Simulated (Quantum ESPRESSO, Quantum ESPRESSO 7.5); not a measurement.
## 2H-WSSe, 1 layer, stepped through the field along the normal

Wanted: a table for 2H-WSSe, 1 layer against the field along the normal, and what can be fitted to it.

Program: Quantum ESPRESSO 7.5. Level of theory: plane-wave DFT, PBE, GBRV ultrasoft pseudopotentials (geometry by pw.x at PBE-D3(BJ), GBRV ultrasoft). Results are calculated unless marked as measured.

### Step 1. The starting structure

The cell holds 3 atoms: 1 Se, 1 W and 1 S. Its edges and angles: a = 3.250 Å, b = 3.250 Å, c = 20.605 Å, α = 90.0°, β = 90.0°, γ = 120.0°. It derives from WSSe. Vacuum lies along c.

Set-up: Cell and atoms are relaxed without a field with a D3(BJ) correction and then held. Sawtooth field with dipole correction, 17 Å of vacuum in the starting cell, Fermi-Dirac smearing of 0.002 Ry; bands along a path at each field.

Members -0.05, 0.1, -0.1, 0.2, -0.2, 0.3 and -0.3 took the same steps and show in the table alone.

This sheet is a model structure: its symmetry is held, and its stability is not tested here.

### Step 2. Variable-cell relaxation of the reference

What the set-up leaves free in this member is relaxed.

File ref.relax.in:

```
&control
  prefix = 'ref.relax'
  outdir = './out'
  pseudo_dir = './pseudo'
  nstep = 80
  forc_conv_thr = 0.0004
  calculation = 'vc-relax'
  etot_conv_thr = 1e-06
/
&system
  ibrav = 0
  nat = 3
  ntyp = 3
  ecutwfc = 50
  ecutrho = 250
  vdw_corr = 'grimme-d3'
  dftd3_version = 4
  occupations = 'smearing'
  smearing = 'fd'
  degauss = 0.004
/
&electrons
  conv_thr = 1e-09
  mixing_beta = 0.4
  electron_maxstep = 120
  mixing_mode = 'plain'
/
&ions
/
&cell
  cell_dofree = '2Dxy'
  press_conv_thr = 0.3
/
ATOMIC_SPECIES
  Se  78.9710  se_pbe_v1.uspp.F.UPF
  W   183.8400  w_pbe_v1.2.uspp.F.UPF
  S   32.0600  s_pbe_v1.4.uspp.F.UPF
CELL_PARAMETERS angstrom
  3.25000000000000 0.00000000000000 0.00000000000000
  -1.62500000000000 2.81458256229943 0.00000000000000
  0.00000000000000 0.00000000000000 20.60481280840027
ATOMIC_POSITIONS crystal
  Se  0.333333333300 0.666666666700 0.412524980403
  W   0.000000000000 0.000000000000 0.505256710213
  S   0.333333333300 0.666666666700 0.587475019597
K_POINTS automatic
  12 12 1 0 0 0
```

Started as:

```bash
$ OMP_NUM_THREADS=1 mpirun -n 4 pw.x -nk 4 -in ref.relax.in > ref.relax.out
```

The program printed:

```text
Program PWSCF v.7.5 starts
[citation notice left out]

     Parallel version (MPI & OpenMP), running on       4 processor cores
     Number of MPI processes:                 4
     Threads/MPI process:                     1

     MPI processes distributed on     1 nodes
[...]
Current dimensions of program PWSCF are:
     Max number of different atomic species (ntypx) = 10
     Max number of k-points (npk) =  40000
     Max angular momentum in pseudopotentials (lmaxx) =  4
     Message from routine setup:
     using ibrav=0 with symmetry is DISCOURAGED, use correct ibrav instead

     K-points division:     npool     =       4
     Subspace diagonalization in iterative solution of the eigenvalue problem:
     a serial algorithm will be used

     G-vector sticks info
     --------------------
     sticks:   dense  smooth     PW     G-vecs:    dense   smooth      PW
     Sum         649     511    163                84951    60601   10015

     Using Slab Decomposition

     bravais-lattice index     =            0
     lattice parameter (alat)  =       6.1416  a.u.
     unit-cell volume          =    1271.9283 (a.u.)^3
     number of atoms/cell      =            3
     number of atomic types    =            3
     number of electrons       =        26.00
     number of Kohn-Sham states=           17
     kinetic-energy cutoff     =      50.0000  Ry
     charge density cutoff     =     250.0000  Ry
     scf convergence threshold =      1.0E-09
     mixing beta               =       0.4000
     number of iterations used =            8  plain     mixing
     energy convergence thresh.=      1.0E-06
     force convergence thresh. =      4.0E-04
     press convergence thresh. =      3.0E-01
     Exchange-correlation=  SLA  PW   PBX  PBC
                           (   1   4   3   4   0   0   0)
     nstep                     =           80

     celldm(1)=   6.141610  celldm(2)=   0.000000  celldm(3)=   0.000000
     celldm(4)=   0.000000  celldm(5)=   0.000000  celldm(6)=   0.000000

     crystal axes: (cart. coord. in units of alat)
               a(1) = (   1.000000   0.000000   0.000000 )
               a(2) = (  -0.500000   0.866025   0.000000 )
               a(3) = (   0.000000   0.000000   6.339942 )

     reciprocal axes: (cart. coord. in units 2 pi/alat)
               b(1) = (  1.000000  0.577350 -0.000000 )
               b(2) = (  0.000000  1.154701  0.000000 )
               b(3) = (  0.000000 -0.000000  0.157730 )

     PseudoPot. # 1 for Se read from file:
     ./pseudo/se_pbe_v1.uspp.F.UPF
     Pseudo is Ultrasoft + core correction, Zval =  6.0
     Generated by new atomic code, or converted to UPF format
     Using radial grid of  877 points,  6 beta functions with:
                l(1) =   0
                l(2) =   0
                l(3) =   1
                l(4) =   1
                l(5) =   2
                l(6) =   2
     Q(r) pseudized with  8 coefficients,  rinner =    1.300   1.300   1.300
                                                       1.300   1.300

     PseudoPot. # 2 for W  read from file:
     ./pseudo/w_pbe_v1.2.uspp.F.UPF
     Pseudo is Ultrasoft + core correction, Zval = 14.0
     Generated by new atomic code, or converted to UPF format
     Using radial grid of  923 points,  8 beta functions with:
                l(1) =   0
                l(2) =   0
                l(3) =   0
                l(4) =   1
                l(5) =   1
                l(6) =   2
                l(7) =   2
                l(8) =   3
     Q(r) pseudized with  6 coefficients,  rinner =    1.350   1.350   1.350
                                                       1.350   1.350   1.350
                                                       1.350

     PseudoPot. # 3 for S  read from file:
     ./pseudo/s_pbe_v1.4.uspp.F.UPF
     Pseudo is Ultrasoft + core correction, Zval =  6.0
     Generated by new atomic code, or converted to UPF format
     Using radial grid of  907 points,  6 beta functions with:
                l(1) =   0
                l(2) =   0
                l(3) =   1
                l(4) =   1
                l(5) =   2
                l(6) =   2
     Q(r) pseudized with  8 coefficients,  rinner =    1.300   1.300   1.300
                                                       1.300   1.300

     atomic species   valence    mass     pseudopotential
     Se                6.00    78.97100     Se( 1.00)
     W                14.00   183.84000     W ( 1.00)
     S                 6.00    32.06000     S ( 1.00)

      6 Sym. Ops. (no inversion) found

   Cartesian axes

     site n.     atom                  positions (alat units)
         1        Se     tau(   1) = (  -0.0000000   0.5773503   2.6153846  )
         2        W      tau(   2) = (   0.0000000   0.0000000   3.2032984  )
         3        S      tau(   3) = (  -0.0000000   0.5773503   3.7245578  )

     --------------------------------------------
     DFT-D3 Dispersion Correction (3-body terms):
     --------------------------------------------
       Reference C6 values for interpolation:

         atom   Coordination number   C6
         S          0.000           268.01
         S          0.995           261.99
         S          1.990           251.62
         Se         0.000           427.35
         Se         0.990           427.57
         Se         1.981           421.05
         W          0.000          1628.72
         W          1.929          1086.81
         W         10.915           796.19

       Values used:

         atom   Coordination number  R0_AB[au]  C6      C8
         Se         3.926            3.332    421.05  29958.36
         W          8.973            3.766    796.19 128250.55
         S          3.356            3.128    251.62  12327.25

         Molecular C6 ( Ry / a.u.^6 ) =      4169.08

     number of k points=    19  Fermi-Dirac smearing, width (Ry)=  0.0040
                       cart. coord. in units 2pi/alat
        k(    1) = (   0.0000000   0.0000000   0.0000000), wk =   0.0138889
        k(    2) = (   0.0000000   0.0962250   0.0000000), wk =   0.0833333
        k(    3) = (   0.0000000   0.1924501   0.0000000), wk =   0.0833333
        k(    4) = (   0.0000000   0.2886751   0.0000000), wk =   0.0833333
        k(    5) = (   0.0000000   0.3849002   0.0000000), wk =   0.0833333
        k(    6) = (   0.0000000   0.4811252   0.0000000), wk =   0.0833333
        k(    7) = (   0.0000000  -0.5773503   0.0000000), wk =   0.0416667
        k(    8) = (   0.0833333   0.1443376   0.0000000), wk =   0.0833333
[...]
Total force =     0.104633     Total SCF correction =     0.000153

     Computing stress (Cartesian axis) and pressure

     negative rho (up, down):  6.585E-02 0.000E+00
          total   stress  (Ry/bohr**3)                   (kbar)     P=      -33.56
  -0.00014606  -0.00000000  -0.00000000          -21.49       -0.00       -0.00
  -0.00000000  -0.00014606  -0.00000000           -0.00      -21.49       -0.00
   0.00000000   0.00000000  -0.00039220            0.00        0.00      -57.69

     Energy error            =      2.0E-02 Ry
     Gradient error          =      7.8E-02 Ry/Bohr
     Cell gradient error     =      2.1E+01 kbar

     number of scf cycles    =   2
     number of bfgs steps    =   1

     enthalpy           old  =    -227.0242025657 Ry
     enthalpy           new  =    -227.0445116012 Ry

     CASE: enthalpy          _new < enthalpy          _old

     new trust radius        =       0.1151700315 bohr
     new conv_thr            =       0.0000000010 Ry

     new unit-cell volume =   1244.64416 a.u.^3 (   184.43724 Ang^3 )
     density =      2.65480 g/cm^3

CELL_PARAMETERS (angstrom)
   3.214953159  -0.000000000   0.000000000
  -1.607476579   2.784231107   0.000000000
   0.000000000   0.000000000  20.604812808

ATOMIC_POSITIONS (crystal)
Se               0.3333333333        0.6666666667        0.4181717303
W                0.0000000000        0.0000000000        0.5047700206
S                0.3333333333        0.6666666667        0.5823149593

[...]
NEW-OLD atomic charge density approx. for the potential
     New effective cutoffs (rho, wfc):  254.79   51.08

     Check: negative core charge=   -0.000001

     negative rho (up, down):  6.621E-02 0.000E+00

     total cpu time spent up to now is       44.2 secs

     per-process dynamical memory:    99.8 Mb

     Self-consistent Calculation

     iteration #  1     ecut=    50.00 Ry     beta= 0.40
     Davidson diagonalization with overlap
     ethr =  1.00E-06,  avg # of iterations =  9.9

     negative rho (up, down):  6.619E-02 0.000E+00

     total cpu time spent up to now is       47.4 secs

     total energy              =    -227.05725114 Ry
     estimated scf accuracy    <       0.00295950 Ry

[...]
iteration # 10     ecut=    50.00 Ry     beta= 0.40
[...]
negative rho (up, down):  6.616E-02 0.000E+00

[...]
End of self-consistent calculation

[...]
the Fermi energy is     0.4790 ev

!    total energy              =    -227.05836558 Ry
     estimated scf accuracy    <          3.7E-10 Ry
     smearing contrib. (-TS)   =      -0.00000000 Ry
     internal energy E=F+TS    =    -227.05836557 Ry

     The total energy is F=E-TS. E is the sum of the following terms:
     one-electron contribution =   -1102.72535970 Ry
     hartree contribution      =     551.43238561 Ry
     xc contribution           =     -79.38369809 Ry
     ewald contribution        =     403.68799611 Ry
     DFT-D3 Dispersion         =      -0.06968951 Ry

     convergence has been achieved in  10 iterations

     negative rho (up, down):  6.616E-02 0.000E+00

     Forces acting on atoms (cartesian axes, Ry/au):

     atom    1 type  1   force =     0.00000000    0.00000000    0.03969507
     atom    2 type  2   force =    -0.00000000   -0.00000000   -0.00334760
     atom    3 type  3   force =     0.00000000    0.00000000   -0.03634747

     Total force =     0.053926     Total SCF correction =     0.000076

     Computing stress (Cartesian axis) and pressure

     negative rho (up, down):  6.616E-02 0.000E+00
          total   stress  (Ry/bohr**3)                   (kbar)     P=      -15.36
  -0.00005683  -0.00000000   0.00000000           -8.36       -0.00        0.00
  -0.00000000  -0.00005683   0.00000000           -0.00       -8.36        0.00
   0.00000000   0.00000000  -0.00019948            0.00        0.00      -29.35

     Energy error            =      1.4E-02 Ry
     Gradient error          =      4.0E-02 Ry/Bohr
     Cell gradient error     =      8.4E+00 kbar

     number of scf cycles    =   3
     number of bfgs steps    =   2

     enthalpy           old  =    -227.0445116012 Ry
     enthalpy           new  =    -227.0583655759 Ry

     CASE: enthalpy          _new < enthalpy          _old

     new trust radius        =       0.1179059648 bohr
     new conv_thr            =       0.0000000010 Ry

     new unit-cell volume =   1233.05655 a.u.^3 (   182.72013 Ang^3 )
     density =      2.67975 g/cm^3

CELL_PARAMETERS (angstrom)
   3.199952597  -0.000000000   0.000000000
  -1.599976298   2.771240240   0.000000000
   0.000000000   0.000000000  20.604812808

ATOMIC_POSITIONS (crystal)
Se               0.3333333333        0.6666666667        0.4211998165
W               -0.0000000000       -0.0000000000        0.5044995954
S                0.3333333333        0.6666666667        0.5795572983

[...]
NEW-OLD atomic charge density approx. for the potential
     New effective cutoffs (rho, wfc):  257.05   51.56

     Check: negative core charge=   -0.000001

     negative rho (up, down):  6.668E-02 0.000E+00

     total cpu time spent up to now is       64.9 secs

     per-process dynamical memory:    99.8 Mb

[...]
!    total energy              =    -227.06221452 Ry
[...]
Total force =     0.009326     Total SCF correction =     0.000061
[...]
number of bfgs steps    =   3
[...]
new trust radius        =       0.0191071924 bohr
[...]
!    total energy              =    -227.06243111 Ry
[...]
Total force =     0.002842     Total SCF correction =     0.000029
[...]
number of bfgs steps    =   4
[...]
new trust radius        =       0.0058573083 bohr
[...]
!    total energy              =    -227.06248406 Ry
[...]
Total force =     0.003119     Total SCF correction =     0.000023
[...]
number of bfgs steps    =   5
[...]
WARNING: bfgs curvature condition failed, Theta= 0.968
     new trust radius        =       0.0064430391 bohr
[...]
!    total energy              =    -227.06253693 Ry
[...]
Total force =     0.002642     Total SCF correction =     0.000014
[...]
number of bfgs steps    =   6
[...]
new trust radius        =       0.0096645587 bohr
[...]
!    total energy              =    -227.06259451 Ry
[...]
Total force =     0.001625     Total SCF correction =     0.000020
[...]
number of bfgs steps    =   7
[...]
new trust radius        =       0.0143640343 bohr
[...]
!    total energy              =    -227.06262694 Ry
[...]
Total force =     0.000004     Total SCF correction =     0.000023
[...]
number of bfgs steps    =   8
[...]
new trust radius        =       0.0001133640 bohr
[...]
!    total energy              =    -227.06262694 Ry
[...]
Total force =     0.000002     Total SCF correction =     0.000006
[...]
Self-consistent Calculation

     iteration #  1     ecut=    50.00 Ry     beta= 0.40
     Davidson diagonalization with overlap
     ethr =  1.00E-06,  avg # of iterations = 14.1

     negative rho (up, down):  6.314E-02 0.000E+00

     total cpu time spent up to now is      189.2 secs

     total energy              =    -227.03991612 Ry
     estimated scf accuracy    <       0.11451861 Ry

     iteration #  2     ecut=    50.00 Ry     beta= 0.40
[...]
[key lines of the parts left out:]
the Fermi energy is     0.4965 ev
convergence has been achieved in   5 iterations
```

Elapsed: 3.6 min, on 4 MPI ranks of Arm Neoverse V2, shared host; peak memory 1 GiB.

The steps of the relaxation:

```
step  energy less that of the first step (eV)  largest force (eV/Å)  volume (Å³)
   1                                   0.0000                2.6919       188.48
   2                                  -0.2763                1.9943       186.45
   3                                  -0.4648                1.0206       184.44
   4                                  -0.5172                0.1955       182.72
   5                                  -0.5201                0.0531       183.28
   6                                  -0.5208                0.0614       183.59
   7                                  -0.5216                0.0527       183.93
   8                                  -0.5223                0.0325       184.43
   9                                  -0.5228                0.0001       185.18
  10                                  -0.5228                0.0000       185.19
  11                                  -0.5218                0.0001       185.19
```

```
cell as run  before  after  change
      a (Å)   3.250  3.221  -0.9 %
      b (Å)   3.250  3.221  -0.9 %
```

The atoms that moved most (Å, along periodic axes as changes of fractional coordinates times the final cell, across vacuum about the mean position):

```csv
atom,dx,dy,dz,length
Se1,0.000,0.000,0.178,0.178
S3,0.000,0.000,-0.164,0.164
W2,0.000,0.000,-0.014,0.014
```

The relaxed structure:

```
CELL_PARAMETERS angstrom
3.22149 0.00000 0.00000
-1.61075 2.78990 0.00000
0.00000 0.00000 20.60481
ATOMIC_POSITIONS crystal
Se 0.33333 0.66667 0.42115
W 0.00000 0.00000 0.50459
S 0.33333 0.66667 0.57951
```

 The last row is no step: it is a fresh SCF in the final cell with a new plane-wave basis, +1 meV from the row before.

Numbers from this step:

```
free energy  : -3089.3434 eV
Fermi energy : 0.4964 eV
```

[end of part 1 of 4]

[Logs are printed without paths, hosts, clocks, repeated set-up lines and the standing remarks that a program may print on its own settings, such as how far it seeks lower states.]

[Hosts, paths, dates, database ids (printed as entryN), source tags and the programs' standing remarks are cut or masked in the printed files.]

[Maps of the electrostatic potential energy from the unnamed code leave out the sawtooth potential of an applied field or a dipole correction, so their vacuum need not be flat; planar profiles and work functions include it.]
